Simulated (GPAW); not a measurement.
# Screening of a field by 1T-PtSeTe monolayer

Wanted: the out-of-plane polarisability of 1T-PtSeTe monolayer.

Method: GPAW, PAW setups; layer in a repeated cell with vacuum, relaxation of atoms and in-plane cell, in the first sound run; inputs show where later runs differ, in GPAW 26.7.0.

Report form: the programs' logs are mostly left out.

## Step 1: The structure

The cell holds 3 atoms: 1 Te, 1 Pt and 1 Se. Its edges and angles: a = 3.885 Å, b = 3.885 Å, c = 18.332 Å, α = 90.0°, β = 90.0°, γ = 120.0°. Vacuum lies along c.

## Step 2: Relaxation

Forces are removed first; all later runs use this geometry.

Input file run.py:

```python
import json
import numpy as np
from ase import Atoms
from ase.filters import FrechetCellFilter
from ase.optimize import BFGS
from gpaw import GPAW, PW

slab = Atoms(
    ['Te', 'Pt', 'Se'],
    positions=[
        [1.94250, 1.12150, 8.00000],
        [0.00000, 0.00000, 9.36173],
        [-0.00000, 2.24301, 10.33233]],
    cell=[[3.885, 0.0, 0.0], [-1.9425, 3.36451, 0.0], [0.0, 0.0, 18.3323]],
    pbc=[True, True, True])

slab.calc = GPAW(mode=PW(600), xc='PBE', kpts={'size': (9, 9, 1), 'gamma': True},
                 occupations={'name': 'fermi-dirac', 'width': 0.05}, nbands='160%',
                 convergence={'density': 1e-05}, maxiter=200,
                 symmetry={'tolerance': 1e-3}, txt='slab.txt')
result = {}
# The in-plane cell is free; stress needs a cell that repeats along all three vectors
path = []
opt = BFGS(FrechetCellFilter(slab, mask=[1, 1, 0, 0, 0, 1]), maxstep=0.2)
opt.attach(lambda: path.append((slab.get_potential_energy(), slab.positions.tolist(), slab.get_forces().tolist())))
result['relaxed'] = bool(opt.run(fmax=0.02, steps=45))
result['path'] = path
result['cell'] = slab.cell.tolist()
print('in-plane lattice', slab.cell.cellpar().round(4)[[0, 1, 5]])
energy = slab.get_potential_energy()
fermi = slab.calc.get_fermi_level()
v = slab.calc.get_electrostatic_potential().mean((0, 1)) - fermi
n = slab.calc.get_pseudo_density().mean((0, 1))
L = slab.cell[2, 2]
z = np.arange(len(v)) * L / len(v)
low, high = slab.positions[:, 2].min(), slab.positions[:, 2].max()
below, above = np.interp([low - 5.8, high + 5.8], z, v)
slopes = [np.interp(x, z, np.gradient(v, z)) for x in (low - 5.8, high + 5.8)]
eps = np.array([[slab.calc.get_eigenvalues(k, s) for k in range(len(slab.calc.get_ibz_k_points()))]
                for s in range(slab.calc.get_number_of_spins())]) - fermi
top, bottom = eps[eps < 0].max(), eps[eps > 0].min()
dipole = slab.get_dipole_moment()[2]
print(f'energy {energy:.4f} eV, Fermi level {fermi:.4f} eV, dipole {dipole:.5f} e A')
print(f'potential 5.8 A off the faces, from the Fermi level: lower {below:.4f} eV, upper {above:.4f} eV')
print(f'slope of the potential there: lower {slopes[0]:.5f}, upper {slopes[1]:.5f} eV/A')
print(f'nearest levels on the mesh: {top:.4f} and {bottom:.4f} eV')
print('magnetic moment', round(slab.get_magnetic_moment(), 3))
result.update(energy=energy, fermi=fermi, dipole=dipole, below=below, above=above, slopes=slopes, edges=[top, bottom],
              z=z.tolist(), v=v.tolist(), n=n.tolist(), positions=slab.positions.tolist(),
              forces=slab.get_forces(apply_constraint=False).tolist(), moments=slab.get_magnetic_moments().tolist())
json.dump(result, open('result.json', 'w'))
```

Run with:

```bash
$ OMP_NUM_THREADS=1 OPENBLAS_NUM_THREADS=1 python run.py
```

Elapsed: 6.8 min, on 1 thread of Arm Neoverse V2, shared host; peak memory 0.44 GiB.

Numbers from this step:

| Item | Value |
| --- | --- |
| dipole along the normal | -0.07882 e·Å |
| levels nearest the Fermi level on the mesh | -0.4897, 0.5228 eV from the Fermi level |

The electrostatic potential energy of an electron (without an applied field's), less the Fermi level, planar mean by z:

```tsv
z (Å)	electrostatic potential energy of an electron (without an applied field's), less the Fermi level, planar mean (eV)
0.0	4.76
0.5	4.73
1.0	4.70
1.5	4.67
2.0	4.64
2.5	4.61
3.0	4.58
3.5	4.55
4.0	4.52
4.5	4.49
5.0	4.44
5.5	4.34
6.0	4.07
6.5	3.07
7.0	-0.538
7.5	-10.9
8.0	-16.4
8.5	-8.39
9.0	-11.5
9.5	-11.6
10.0	-7.14
10.5	-14.0
11.0	-4.77
11.5	2.61
12.0	4.53
12.5	4.96
13.0	5.04
13.5	5.04
14.0	5.01
14.5	4.98
15.0	4.96
15.5	4.93
16.0	4.90
16.5	4.87
17.0	4.84
17.5	4.81
18.0	4.78
```

Pseudo valence density, planar mean against z:

z (Å), pseudo valence density, planar mean (e/Å³) and a bar from the least value:
```
     0.00       0.00 
     0.52       0.00 
     1.05       0.00 
     1.40       0.00 
     1.92       0.00 
     2.44       0.00 
     2.97       0.00 
     3.49       0.00 
     3.84       0.00 
     4.36       0.00 
     4.89       0.00 
     5.41       0.00 
     5.94       0.01 
     6.46       0.05 #
     6.81       0.11 ###
     7.33       0.25 ######
     7.86       0.11 ##
     8.38       0.41 #########
     8.90       0.82 ###################
     9.25       1.31 ##############################
     9.78       0.62 ##############
    10.30       0.36 ########
    10.82       0.26 ######
    11.35       0.16 ####
    11.70       0.07 ##
    12.22       0.01 
    12.75       0.00 
    13.27       0.00 
    13.79       0.00 
    14.32       0.00 
    14.67       0.00 
    15.19       0.00 
    15.71       0.00 
    16.24       0.00 
    16.76       0.00 
    17.11       0.00 
    17.63       0.00 
    18.16       0.00
```

The relaxation lowered the energy of the cell by 0.525 eV (energies extrapolated to zero smearing; the optimiser's log prints free energies). The largest force left on a free atom is 0.019 eV/Å.

## Step 3: The slab's potential

The work function is the vacuum plateau of the electrostatic potential less the Fermi level; a dipole layer lets the two faces have plateaus of their own.

This step: GPAW, PAW setups; slab in vacuum (GPAW 26.7.0).

The cell differs from the one that the last finished run ended in (c 18.332 → 18.697 Å).

Edit run.py of step 2 so:

```diff
@@ -3,4 +3,2 @@
 from ase import Atoms
-from ase.filters import FrechetCellFilter
-from ase.optimize import BFGS
 from gpaw import GPAW, PW
@@ -10,21 +8,14 @@
     positions=[
-        [1.94250, 1.12150, 8.00000],
-        [0.00000, 0.00000, 9.36173],
-        [-0.00000, 2.24301, 10.33233]],
-    cell=[[3.885, 0.0, 0.0], [-1.9425, 3.36451, 0.0], [0.0, 0.0, 18.3323]],
-    pbc=[True, True, True])
+        [1.94386, 1.12229, 8.00000],
+        [-0.00000, -0.00000, 9.40123],
+        [-0.00000, 2.24458, 10.69668]],
+    cell=[[3.88772, 0.0, 0.0], [-1.94386, 3.36687, 0.0], [0.0, 0.0, 18.6967]],
+    pbc=[True, True, False])
 
-slab.calc = GPAW(mode=PW(600), xc='PBE', kpts={'size': (9, 9, 1), 'gamma': True},
+slab.calc = GPAW(mode=PW(400), xc='PBE', kpts={'size': (9, 9, 1), 'gamma': True},
                  occupations={'name': 'fermi-dirac', 'width': 0.05}, nbands='160%',
                  convergence={'density': 1e-05}, maxiter=200,
+                 poissonsolver={'dipolelayer': 'xy'},
                  symmetry={'tolerance': 1e-3}, txt='slab.txt')
 result = {}
-# The in-plane cell is free; stress needs a cell that repeats along all three vectors
-path = []
-opt = BFGS(FrechetCellFilter(slab, mask=[1, 1, 0, 0, 0, 1]), maxstep=0.2)
-opt.attach(lambda: path.append((slab.get_potential_energy(), slab.positions.tolist(), slab.get_forces().tolist())))
-result['relaxed'] = bool(opt.run(fmax=0.02, steps=45))
-result['path'] = path
-result['cell'] = slab.cell.tolist()
-print('in-plane lattice', slab.cell.cellpar().round(4)[[0, 1, 5]])
 energy = slab.get_potential_energy()
```

Wall time 26 s (1 thread); peak memory 0.2 GiB.

This step gave:

* dipole along the normal: -0.05668 e·Å
* levels nearest the Fermi level on the mesh: -0.4896, 0.5224 eV from the Fermi level
* upper work function: 5.153 eV
* lower work function: 4.373 eV
* upper ionisation energy: 5.643 eV

Electrostatic potential energy of an electron (without an applied field's), less the Fermi level, planar mean against z:

z (Å), electrostatic potential energy of an electron (without an applied field's), less the Fermi level, planar mean (eV) and a bar from the least value:
```
        0        4.8 #############################
        1        4.4 #############################
        2        4.4 #############################
        3        4.4 #############################
        4        4.4 #############################
        5        4.4 #############################
        6        4.1 #############################
        7        0.9 ########################
        8      -17.3 
        9       -9.8 ##########
       10       -7.2 #############
       11       -8.3 ############
       12        4.3 #############################
       13        5.1 ##############################
       14        5.1 ##############################
       15        5.2 ##############################
       16        5.2 ##############################
       17        5.2 ##############################
       18        5.2 ##############################
```

Pseudo valence density, planar mean against z:

```tsv
z (Å)	pseudo valence density, planar mean (e/Å³)
0.00	0
0.62	0
1.25	0
1.87	1.5e-6
2.49	0
3.12	6.9e-6
3.74	2.3e-5
4.36	1.3e-4
5.19	0.00109
5.82	0.00576
6.44	0.0310
7.06	0.144
7.69	0.206
8.31	0.292
8.93	0.663
9.56	1.19
10.18	0.470
10.80	0.196
11.43	0.184
12.05	0.0355
12.67	0.00569
13.30	9.5e-4
14.13	9.6e-5
14.75	1.6e-5
15.37	5.1e-6
16.00	0
16.62	1.8e-6
17.24	0
17.87	0
18.49	0
```

The layer is gapped, so the Fermi level lies somewhere inside the gap, set by smearing and numerics, and these work functions are no property of the material; the band edges below the vacuum level are. The potential is flat to 7.9e-5 eV/Å where it is read, so the vacuum is wide enough.

## Step 4: In a field

A uniform field along the normal polarises the slab; the atoms stay fixed, so this is the electronic response alone.

Edit run.py of step 3 so:

```diff
@@ -4,2 +4,3 @@
 from gpaw import GPAW, PW
+from gpaw.external import ConstantElectricField
 
@@ -18,2 +19,3 @@
                  poissonsolver={'dipolelayer': 'xy'},
+                 external=ConstantElectricField(-0.2, [0, 0, 1]),
                  symmetry={'tolerance': 1e-3}, txt='slab.txt')
```

Wall time 93 s (1 thread); peak memory 0.29 GiB.

This step gave:

* dipole along the normal: -0.1316 e·Å
* levels nearest the Fermi level on the mesh: -0.4908, 0.5247 eV from the Fermi level
* potential below the slab, the applied field's own ramp left out: 3.831 eV from the Fermi level
* potential above the slab, the applied field's own ramp left out: 5.650 eV from the Fermi level

The electrostatic potential energy of an electron (without an applied field's), less the Fermi level, planar mean by z:

z (Å), electrostatic potential energy of an electron (without an applied field's), less the Fermi level, planar mean (eV) and a bar from the least value:
```
        0        4.7 #############################
        1        3.8 ############################
        2        3.8 ############################
        3        3.8 ############################
        4        3.8 ############################
        5        3.8 ############################
        6        3.6 ###########################
        7        0.4 #######################
        8      -17.5 
        9       -9.9 ##########
       10       -7.1 #############
       11       -8.0 ############
       12        4.7 #############################
       13        5.6 ##############################
       14        5.6 ##############################
       15        5.6 ##############################
       16        5.6 ##############################
       17        5.6 ##############################
       18        5.7 ##############################
```

The dipole is now -0.132 e Å, against -0.057 in the run without a field.

## Step 5: In a field

Edit run.py of step 4 so:

```diff
@@ -19,3 +19,3 @@
                  poissonsolver={'dipolelayer': 'xy'},
-                 external=ConstantElectricField(-0.2, [0, 0, 1]),
+                 external=ConstantElectricField(-0.1, [0, 0, 1]),
                  symmetry={'tolerance': 1e-3}, txt='slab.txt')
```

Elapsed: 93 s, on 1 thread; peak memory 0.29 GiB.

This step gave:

```
dipole along the normal                                         : -0.09399 e·Å
levels nearest the Fermi level on the mesh                      : -0.4902, 0.5236 eV from the Fermi level
potential below the slab, the applied field's own ramp left out : 4.101 eV from the Fermi level
potential above the slab, the applied field's own ramp left out : 5.401 eV from the Fermi level
```

Electrostatic potential energy of an electron (without an applied field's), less the Fermi level, planar mean against z:

```tsv
z (Å)	electrostatic potential energy of an electron (without an applied field's), less the Fermi level, planar mean (eV)
0	4.75
1	4.10
2	4.10
3	4.10
4	4.10
5	4.08
6	3.87
7	0.666
8	-17.4
9	-9.88
10	-7.18
11	-8.16
12	4.49
13	5.35
14	5.40
15	5.40
16	5.40
17	5.40
18	5.40
```

The dipole is now -0.0940 e Å, against -0.057 in the run without a field.

## Step 6: Field on

Edit run.py of step 5 so:

```diff
@@ -19,3 +19,3 @@
                  poissonsolver={'dipolelayer': 'xy'},
-                 external=ConstantElectricField(-0.1, [0, 0, 1]),
+                 external=ConstantElectricField(-0.05, [0, 0, 1]),
                  symmetry={'tolerance': 1e-3}, txt='slab.txt')
```

Wall time 92 s (1 thread); peak memory 0.29 GiB.

## Step 7: In a field

Edit run.py of step 6 so:

```diff
@@ -19,3 +19,3 @@
                  poissonsolver={'dipolelayer': 'xy'},
-                 external=ConstantElectricField(-0.05, [0, 0, 1]),
+                 external=ConstantElectricField(0.05, [0, 0, 1]),
                  symmetry={'tolerance': 1e-3}, txt='slab.txt')
```

It took 92 s on 1 thread; peak memory 0.29 GiB.

Electrostatic potential energy of an electron (without an applied field's), less the Fermi level, planar mean against z:

z (Å), electrostatic potential energy of an electron (without an applied field's), less the Fermi level, planar mean (eV) and a bar from the least value:
```
        0        4.8 ##############################
        1        4.5 #############################
        2        4.5 #############################
        3        4.5 #############################
        4        4.5 #############################
        5        4.5 #############################
        6        4.3 #############################
        7        1.0 #########################
        8      -17.2 
        9       -9.8 ##########
       10       -7.3 #############
       11       -8.4 ############
       12        4.2 #############################
       13        5.0 ##############################
       14        5.0 ##############################
       15        5.0 ##############################
       16        5.0 ##############################
       17        5.0 ##############################
       18        5.0 ##############################
```

## Step 8: Field on

Edit run.py of step 7 so:

```diff
@@ -19,3 +19,3 @@
                  poissonsolver={'dipolelayer': 'xy'},
-                 external=ConstantElectricField(0.05, [0, 0, 1]),
+                 external=ConstantElectricField(0.1, [0, 0, 1]),
                  symmetry={'tolerance': 1e-3}, txt='slab.txt')
```

Wall time 98 s (1 thread); peak memory 0.3 GiB.

The dipole is now -0.0188 e Å, against -0.057 in the run without a field.

## Step 9: In a field

Edit run.py of step 8 so:

```diff
@@ -19,3 +19,3 @@
                  poissonsolver={'dipolelayer': 'xy'},
-                 external=ConstantElectricField(0.1, [0, 0, 1]),
+                 external=ConstantElectricField(0.2, [0, 0, 1]),
                  symmetry={'tolerance': 1e-3}, txt='slab.txt')
```

Run time: 93 s. Hardware: 1 thread; peak memory 0.3 GiB.

Table of electrostatic potential energy of an electron (without an applied field's), less the Fermi level, planar mean by z:

```tsv
z (Å)	electrostatic potential energy of an electron (without an applied field's), less the Fermi level, planar mean (eV)
0.0	4.79
0.5	4.92
1.0	4.92
1.5	4.92
2.0	4.92
2.5	4.92
3.0	4.92
3.5	4.92
4.0	4.92
4.5	4.92
5.0	4.90
5.5	4.85
6.0	4.66
6.5	3.94
7.0	1.32
7.5	-7.04
8.0	-17.0
8.5	-9.76
9.0	-9.77
9.5	-13.0
10.0	-7.37
10.5	-12.6
11.0	-8.64
11.5	1.03
12.0	3.82
12.5	4.47
13.0	4.62
13.5	4.65
14.0	4.66
14.5	4.66
15.0	4.66
15.5	4.66
16.0	4.66
16.5	4.66
17.0	4.66
17.5	4.66
18.0	4.66
18.5	4.72
```

The dipole is now 0.0189 e Å, against -0.057 in the run without a field.

## Step 10: In a field

Edit run.py of step 9 so:

```diff
@@ -19,3 +19,3 @@
                  poissonsolver={'dipolelayer': 'xy'},
-                 external=ConstantElectricField(0.2, [0, 0, 1]),
+                 external=ConstantElectricField(0.3, [0, 0, 1]),
                  symmetry={'tolerance': 1e-3}, txt='slab.txt')
```

The job ended after 97 s (1 thread; peak memory 0.29 GiB).

The dipole is now 0.0567 e Å, against -0.057 in the run without a field.

## Step 11: The series

The members are put on one axis.

This step: induced dipole against applied field (GPAW 26.7.0).

Table of dipole along the normal by field:

```tsv
field (V/Å)	dipole along the normal (e·Å)
-0.200	-0.132
-0.100	-0.0940
-0.050	-0.0752
0.000	-0.0567
0.050	-0.0376
0.100	-0.0188
0.200	0.0189
0.300	0.0567
```

## Step 12: A changed run

One more run, with changed settings.

This step: GPAW, PAW setups; slab in vacuum (GPAW 26.7.0).

Edit run.py of step 10 so:

```diff
@@ -3,4 +3,3 @@
 from ase import Atoms
-from gpaw import GPAW, PW
-from gpaw.external import ConstantElectricField
+from gpaw import GPAW
 
@@ -15,7 +14,6 @@
 
-slab.calc = GPAW(mode=PW(400), xc='PBE', kpts={'size': (9, 9, 1), 'gamma': True},
+slab.calc = GPAW(mode='fd', h=0.4, xc='PBE', kpts={'size': (9, 9, 1), 'gamma': True},
                  occupations={'name': 'fermi-dirac', 'width': 0.05}, nbands='160%',
-                 convergence={'density': 1e-05}, maxiter=200,
+                 convergence={'density': 1e-05}, maxiter=50,
                  poissonsolver={'dipolelayer': 'xy'},
-                 external=ConstantElectricField(0.3, [0, 0, 1]),
                  symmetry={'tolerance': 1e-3}, txt='slab.txt')
```

Wall time 9.8 s (1 thread); peak memory 0.14 GiB.

The run finished. A setting was moved off its sound value on purpose, so it serves as a test and not as the result.

The fault put into the input: a grid far too coarse (mode = "fd" and h = 0.4).

The two runs compared:

```tsv
quantity	this run	sound run	difference
dipole along the normal (e·Å)	-0.040176	-0.056684	0.0165
upper work function (eV)	4.9749	5.1531	-0.178
lower work function (eV)	4.4199	4.3727	0.0471
upper ionisation energy (eV)	5.4147	5.6428	-0.228
```

One result that differs is the dipole along the normal, -0.0402 e·Å against -0.0567 e·Å.

## Step 13: Summary of results

| Item | Value |
| --- | --- |
| work function, upper and lower face (Fermi level placed in the gap by the smearing) | 5.153 and 4.373 eV |
| ionisation energy from the upper face (highest filled level on the mesh) | 5.64 eV |
| electron affinity from the upper face (lowest empty Kohn-Sham level on the mesh) | 4.63 eV |
| dipole along the normal | -0.0567 e Å |
| induced dipole per field | 0.376 e Å per V/Å |
| out-of-plane polarisability per area, α/(ε0 A) | 5.20 Å |

**Reading.** The field induces 0.376 e Å per V/Å, a polarisable thickness α/(ε0 A) of 5.20 Å beside 2.70 Å between the outermost nuclei. A perfect conductor would give the distance between its two image planes; a dielectric of thickness t gives t(1 - 1/ε). The two faces differ by 0.78 eV, the step that the slab's dipole makes (e p/(ε0 A) gives 0.78 eV), so the dipole layer is needed. The levels nearest the Fermi level on the mesh lie 1.01 eV apart, so the slab is gapped there: the smearing puts the Fermi level inside the gap, and from either face the ionisation energy is the work function plus 0.49 eV. Both are Kohn-Sham levels on the mesh, and semilocal gaps are too small, so the affinity tends to come out too large and the ionisation energy too small. The induced dipole is linear in the field over this range. With elements this heavy, spin-orbit coupling can move band edges by tenths of an eV. The relaxation of atoms and cell ran in a fully periodic cell without the dipole layer, so the atoms of this polar layer felt a small spurious field. The layer's cell and atoms come from the relaxation; spin-orbit coupling and temperature are left out.

[Logs are printed without paths, hosts, clocks, repeated set-up lines and the standing remarks that a program may print on its own settings, such as how far it seeks lower states.]

[Hosts, paths, dates, database ids (printed as entryN), source tags and the programs' standing remarks are cut or masked in the printed files.]
